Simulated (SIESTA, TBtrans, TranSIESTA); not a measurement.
# Transport through 7 atomic layers of CdS(001), S-terminated, between Ag(100) leads (relaxed at zero bias, lead layers held), part 2 of 4

Aim: how much does the transmission of 7 atomic layers of CdS(001), S-terminated, between Ag(100) leads (relaxed at zero bias, lead layers held) hang on the level of theory, and what does each level cost? The current runs along the third cell vector; the first and last atoms are layers of the leads.

SIESTA 5.4.2, TranSIESTA 5.4.2 and TBtrans 5.4.2; PBE, numerical atomic orbitals (DZP), PseudoDojo norm-conserving files converted to PSML; other levels are named step by step (the session's first sound run).

So far. Step 2 (Relaxation with the leads held): The path lists 6 of the run's 7 geometries; the energy of the last one is missing from the table. From the first geometry to the last the energy changes by -0.235 eV. Step 3 (One principal layer of the lead): SIESTA lists orbital radii in bohr. The longest on the lead's atoms, 6.90 bohr, is 3.65 Å, so two such orbitals overlap up to 7.30 Å; the nearest atoms of layers two apart are 10.58 Å apart.

### 4. Self-consistent junction, 0 V

This step: PBE, numerical atomic orbitals (DZP), PseudoDojo norm-conserving files converted to PSML; open system by non-equilibrium Green functions (TranSIESTA 5.4.2).

System of this step: 7 atomic layers of CdS(001), S-terminated, between Ag(100) leads as built, then relaxed. The cell holds 33 atoms: 26 Ag, 4 S and 3 Cd. Cell: a = 4.150 Å, b = 4.150 Å, c = 36.972 Å, α = 90.0°, β = 90.0°, γ = 90.0°. Regions: left electrode layer, 8 atoms (8 Ag); scattering region, 17 atoms (10 Ag, 4 S and 3 Cd); right electrode layer, 8 atoms (8 Ag). The structure's axis is c.

The scattering region is made self-consistent with the leads attached; the density comes from a contour in the complex plane, and the charge is free to flow in or out.

Contents of DEV.fdf:

```
SystemLabel DEV
NumberOfAtoms 33
NumberOfSpecies 3
%block ChemicalSpeciesLabel
  1 47 Ag
  2 16 S
  3 48 Cd
%endblock ChemicalSpeciesLabel
LatticeConstant 1.0 Ang
%block LatticeVectors
  4.150000 0.000000 0.000000
  0.000000 4.150000 0.000000
  0.000000 0.000000 36.972316
%endblock LatticeVectors
AtomicCoordinatesFormat Ang
%block AtomicCoordinatesAndAtomicSpecies
  0.000000 0.000000 1.037500 1
  2.075000 2.075000 1.037500 1
  2.075000 0.000000 3.112500 1
  0.000000 2.075000 3.112500 1
  0.000000 0.000000 5.187500 1
  2.075000 2.075000 5.187500 1
  2.075000 0.000000 7.262500 1
  0.000000 2.075000 7.262500 1
  -0.000000 0.000000 9.308932 1
  2.075000 2.075000 9.309625 1
  2.075000 -0.000000 11.270826 1
  -0.000000 2.075000 11.455476 1
  -0.000000 -0.000000 13.049469 2
  2.075000 0.000000 14.558235 3
  2.075000 2.075000 16.003051 2
  -0.000000 2.075000 17.448059 3
  0.000000 0.000000 18.895066 2
  2.075000 -0.000000 20.338883 3
  2.075000 2.075000 21.847776 2
  2.075000 -0.000000 23.628191 1
  -0.000000 2.075000 23.445050 1
  0.000000 -0.000000 25.595413 1
  2.075000 2.075000 25.596238 1
  2.075000 0.000000 27.661625 1
  0.000000 2.075000 27.662085 1
  0.000000 0.000000 29.709816 1
  2.075000 2.075000 29.709816 1
  2.075000 0.000000 31.784816 1
  0.000000 2.075000 31.784816 1
  0.000000 0.000000 33.859816 1
  2.075000 2.075000 33.859816 1
  2.075000 0.000000 35.934816 1
  0.000000 2.075000 35.934816 1
%endblock AtomicCoordinatesAndAtomicSpecies
XC.Functional GGA
XC.Authors PBE
PAO.BasisSize DZP
PAO.EnergyShift 0.01 Ry
PAO.SplitNorm 0.15
Mesh.Cutoff 300 Ry
ElectronicTemperature 300 K
Spin non-polarized
MaxSCFIterations 200
SCF.MustConverge true
SCF.DM.Tolerance 0.002
SCF.H.Tolerance 0.03 eV
TS.SCF.DM.Tolerance 0.0001
TS.SCF.H.Tolerance 2.205e-04 Ry
SCF.Mixer.Method Pulay
SCF.Mixer.Weight 0.05
SCF.Mixer.History 10
WriteMullikenPop 1
%block kgrid.MonkhorstPack
  6 0 0 0.0
  0 6 0 0.0
  0 0 2 0.0
%endblock kgrid.MonkhorstPack
%block TS.Elecs
  Left
  Right
%endblock TS.Elecs
%block TS.Elec.Left
  HS ELEC.TSHS
  DM-init bulk
  chemical-potential Left
  semi-inf-direction -A3
  electrode-position 1
  bulk true
  Eta 0.0001 eV
  Out-of-core true
  tbt.Out-of-core false
%endblock TS.Elec.Left
%block TS.Elec.Right
  HS ELEC.TSHS
  DM-init bulk
  chemical-potential Right
  semi-inf-direction +A3
  electrode-position end -1
  bulk true
  Eta 0.0001 eV
  Out-of-core true
  tbt.Out-of-core false
%endblock TS.Elec.Right
%block TS.ChemPots
  Left
  Right
%endblock TS.ChemPots
%block TS.ChemPot.Left
  mu V/2
  contour.eq
    begin
      C-Left
      T-Left
    end
%endblock TS.ChemPot.Left
%block TS.Contour.C-Left
  part circle
  from -130.0 eV + V/2 to -10 kT + V/2
  points 40
  method g-legendre
%endblock TS.Contour.C-Left
%block TS.Contour.T-Left
  part tail
  from prev to inf
  points 10
  method g-fermi
%endblock TS.Contour.T-Left
%block TS.ChemPot.Right
  mu -V/2
  contour.eq
    begin
      C-Right
      T-Right
    end
%endblock TS.ChemPot.Right
%block TS.Contour.C-Right
  part circle
  from -130.0 eV - V/2 to -10 kT - V/2
  points 40
  method g-legendre
%endblock TS.Contour.C-Right
%block TS.Contour.T-Right
  part tail
  from prev to inf
  points 10
  method g-fermi
%endblock TS.Contour.T-Right
TS.Elecs.Neglect.Principal true
TS.Contours.Eq.Pole 2.5 eV
%block TS.Contours.nEq
  neq
%endblock TS.Contours.nEq
%block TS.Contour.nEq.neq
  part line
  from -|V|/2 - 5 kT to |V|/2 + 5 kT
  delta 0.02 eV
  method mid-rule
%endblock TS.Contour.nEq.neq
Diag.ParallelOverK true
SaveElectrostaticPotential true
DM.UseSaveDM true
SolutionMethod transiesta
TS.Voltage 0 eV
TS.SCF.dQ.Converge false
TS.Contours.nEq.Eta 0.005 eV
```

Launch:

```
> OMP_NUM_THREADS=1 mpirun -n 4 siesta DEV.fdf > dzp.scf0.out
```

Log:

```text
[set-up: chosen lines alone; mixer, timer, moment and ruler lines and repeats of a warning are left out throughout]
                           *  WELCOME TO SIESTA  *
reinit: Reading from file DEV.fdf
reinit: System Label: DEV
Semicore shell(s) with  8 electrons included in the valence for Ag
Semicore shell(s) with  8 electrons included in the valence for Cd
# WARNING: This information might be incomplete!
siesta: System type = bulk
initatomlists: Number of atoms, orbitals, and projectors:     33   603   594
redata: Spin configuration                          = none
redata: Mesh Cutoff                                 =   300.0000 Ry
redata: Max. number of SCF Iter                     =      200
Total number of electrons:   578.000000
siesta: k-grid: Number of k-points = 46
Electrode: Left has very few k-points in the semi-infinite direction, at least 20 is recommended.
ts: Voltage                                         =    0.0000 Volts
ts: Electronic temperature                          =  300.000000 K
ts: Solution method                                 =    BTD
ts:           >> Electrodes <<
ts: >> Left
ts:   Semi-infinite direction for electrode         = negative wrt. E3
ts:   Chemical shift                                =    0.000000 eV
ts:   Electronic temperature                        =  300.000000 K
ts:   Bulk H, S in electrode region                 =    T
ts: >> Right
ts:   Semi-infinite direction for electrode         = positive wrt. E3
ts:   Chemical shift                                =    0.000000 eV
ts:   Electronic temperature                        =  300.000000 K
ts:   Bulk H, S in electrode region                 =    T
ts:            >> Residual contour <<
ts:    Number of poles                              =   16
ts:          >> Equilibrium contour <<
 Left principal cell is perfect!
 Right principal cell is perfect!
Attempting to read DM, EDM from TSDE file... Failed...
Attempting to read DM from file... Failed...
transiesta: Initialization run using siesta
InitMesh: MESH = 48 x 48 x 400 = 921600
InitMesh: Mesh cutoff (required, used) =   300.000   323.496 Ry
[...]
iscf     Eharris(eV)        E_KS(eV)     FreeEng(eV)     dDmax    Ef(eV) dHmax(eV)
   scf:    1  -124483.449603  -124940.451076  -124940.471356  1.551238 -0.476545106.033475
   scf:    2  -122328.284838  -124270.334807  -124270.368147  0.720343  1.145770322.505662
   scf:    3  -125203.361395  -125065.557196  -125065.577198  0.527011 -0.620494 37.620339
   scf:    4  -125120.051047  -125094.929994  -125094.948564  0.200527 -0.973167 40.522039
   scf:    5  -125103.872499  -125100.394910  -125100.412882  0.038389 -1.049834 35.740705
   scf:    6  -125170.906042  -125143.227216  -125143.252030  0.457211 -2.000950 37.933733
   scf:    7  -125162.372572  -125155.776680  -125155.799999  0.198426 -2.556072 14.859486
   scf:    8  -125156.842137  -125157.119199  -125157.140299  0.030696 -2.717331  2.182586
   scf:    9  -125156.158487  -125156.772549  -125156.792843  0.013883 -2.780899  8.506240
   scf:   10  -125157.343279  -125157.121564  -125157.143353  0.012983 -2.763345  4.110625
   scf:   11  -125157.043891  -125157.198358  -125157.220458  0.016542 -2.723304  2.242180
   scf:   12  -125157.237928  -125157.231684  -125157.253935  0.007962 -2.738021  0.359683
   scf:   13  -125157.223942  -125157.230228  -125157.252723  0.011497 -2.752878  0.556712
   scf:   14  -125157.235930  -125157.235095  -125157.257536  0.002564 -2.759093  0.098532
   scf:   15  -125157.232935  -125157.234567  -125157.257070  0.003911 -2.763524  0.315064
   scf:   16  -125157.236229  -125157.235646  -125157.258215  0.002428 -2.770159  0.074976
   scf:   17  -125157.235768  -125157.235778  -125157.258385  0.001104 -2.773409  0.033461
   scf:   18  -125157.235825  -125157.235804  -125157.258436  0.000918 -2.774543  0.028026
SCF Convergence by DM+H criterion
max |DM_out - DM_in|         :     0.0009178026
max |H_out - H_in|      (eV) :     0.0280264841
SCF cycle converged after 18 iterations
[...]
*  WELCOME TO TRANSIESTA  *
[...]
transiesta: Initializing bulk DM in electrodes.
[...]
transiesta: Charge distribution, target =    578.00000
Total charge                  [Q]  :    577.99918
Device                        [D]  :    273.30635
Left                          [E1] :   151.30580
Left                 / device [C1] :     0.66117
Right                         [E2] :   151.30580
Right                / device [C2] :     0.72586
Other                         [O]  :      0.69420
Excess charge                [dQ]  : -8.16892E-04
ts-q:         D        E1        C1        E2        C2         dQ
ts-q:   273.699   151.306     1.098   151.306     1.121  0.122E+01
[...]
iscf     Eharris(eV)        E_KS(eV)     FreeEng(eV)     dDmax    Ef(eV) dHmax(eV)
ts-scf:    1  -147374.467994  -147370.040523  -147370.040523  0.206939 -2.774543  9.008951
ts-q:   273.811   151.306    -0.654   151.306    -1.483 -0.302E+01
ts-scf:    2  -147078.546143  -147258.491399  -147258.491399  0.508692 -2.774543 35.262267
ts-q:   273.451   151.306     0.138   151.306     1.055 -0.514E-01
[... further lines left out ...]
ts-q:   273.278   151.306     0.802   151.306     0.835  0.221E+00
ts-scf:   12  -147363.096631  -147362.665597  -147362.665597  0.006424 -2.774543  1.819096
ts-q:   273.271   151.306     0.793   151.306     0.818  0.188E+00
ts-scf:   13  -147361.634164  -147362.156333  -147362.156333  0.003853 -2.774543  1.389235
ts-q:   273.260   151.306     0.781   151.306     0.800  0.147E+00
ts-scf:   14  -147361.015811  -147361.594703  -147361.594703  0.004376 -2.774543  0.938394
ts-q:   273.263   151.306     0.793   151.306     0.801  0.162E+00
ts-scf:   15  -147362.118710  -147361.856060  -147361.856060  0.002452 -2.774543  1.337468
ts-q:   273.213   151.306     0.706   151.306     0.731 -0.439E-01
ts-scf:   16  -147355.508115  -147358.789860  -147358.789860  0.019079 -2.774543  0.602819
ts-q:   273.207   151.306     0.696   151.306     0.719 -0.726E-01
ts-scf:   17  -147357.884386  -147358.344004  -147358.344004  0.002277 -2.774543  0.747543
ts-q:   273.220   151.306     0.717   151.306     0.745 -0.123E-01
ts-scf:   18  -147360.271942  -147359.302957  -147359.302957  0.004829 -2.774543  0.419084
ts-q:   273.228   151.306     0.736   151.306     0.749  0.176E-01
ts-scf:   19  -147360.141463  -147359.720048  -147359.720048  0.003581 -2.774543  0.161054
ts-q:   273.227   151.306     0.730   151.306     0.752  0.151E-01
ts-scf:   20  -147359.656270  -147359.689222  -147359.689222  0.000971 -2.774543  0.087828
ts-q:   273.228   151.306     0.732   151.306     0.750  0.155E-01
ts-scf:   21  -147359.672953  -147359.681136  -147359.681136  0.000687 -2.774543  0.014891
ts-q:   273.228   151.306     0.732   151.306     0.750  0.157E-01
ts-scf:   22  -147359.696612  -147359.688844  -147359.688844  0.000046 -2.774543  0.005070
ts-q:   273.228   151.306     0.732   151.306     0.750  0.157E-01
ts-scf:   23  -147359.699009  -147359.693923  -147359.693923  0.000055 -2.774543  0.001539
SCF Convergence by DM+H criterion
max |DM_out - DM_in|         :     0.0000546869
max |H_out - H_in|      (eV) :     0.0015392441
     Q(TS) - Q(dev)          :     0.0156877816
SCF cycle converged after 23 iterations
[...]
siesta: E_KS(eV) =          -125156.3548
[...]
Max    1.710791    constrained
[...]
Max    1.462663    constrained
[...]
transiesta: Charge distribution, target =    578.00000
Total charge                  [Q]  :    578.01569
Device                        [D]  :    273.22770
Left                          [E1] :   151.30580
Left                 / device [C1] :     0.73185
Right                         [E2] :   151.30580
Right                / device [C2] :     0.75034
Other                         [O]  :      0.69420
Excess charge                [dQ]  :  1.56878E-02
[...]
siesta: Final energy (eV):
siesta:  Band Struct. =  -18391.060186
siesta:       Kinetic =   42935.314887
siesta:       Hartree =  115964.085147
siesta:         Edftu =       0.000000
siesta:       Eso     =       0.000000
siesta:    Ext. field =       0.000000
siesta:         Exch. =  -17671.231106
siesta:         Corr. =   -1033.466486
siesta:     Bulk bias =       0.000000
siesta:   Exch.-corr. =  -18704.697592
siesta:  Ion-electron = -277489.829852
siesta:       Ion-ion =   12138.772596
siesta:       Ekinion =       0.000000
siesta: D3 dispersion =       0.000000
siesta:         Total = -125156.354815
ts:         E-dN  =       0.000000
ts:     Band Stru =   -8557.205980
ts:       Kinetic =   19884.961403
ts:      Ion-elec = -276642.815476
ts:         Total = -147359.693923
siesta:         Fermi =      -2.774543
[...]
WARNING: BASIS_ENTHALPY and BASIS_HARRIS_ENTHALPY files are deprecated. They will be removed in future releases.
[...]
Job completed
Job completed
```

It took 9.6 min on 4 MPI ranks of Arm Neoverse V2, shared host; peak memory 1.3 GiB.

This step gave:

| Item | Value |
| --- | --- |
| orbitals | 603 |
| excess charge of the open region | 0.0157 e |

The open region is not held to a fixed charge; it ends 0.016 electron over neutrality, which is small.

[end of part 2 of 4]

[Logs are printed without paths, hosts, clocks, repeated set-up lines and the standing remarks that a program may print on its own settings, such as how far it seeks lower states.]

[Hosts, paths, dates, database ids (printed as entryN), source tags and the programs' standing remarks are cut or masked in the printed files.]

[The hand estimate by Mott's formula is printed only where it lies within 25 % of the full integral.]
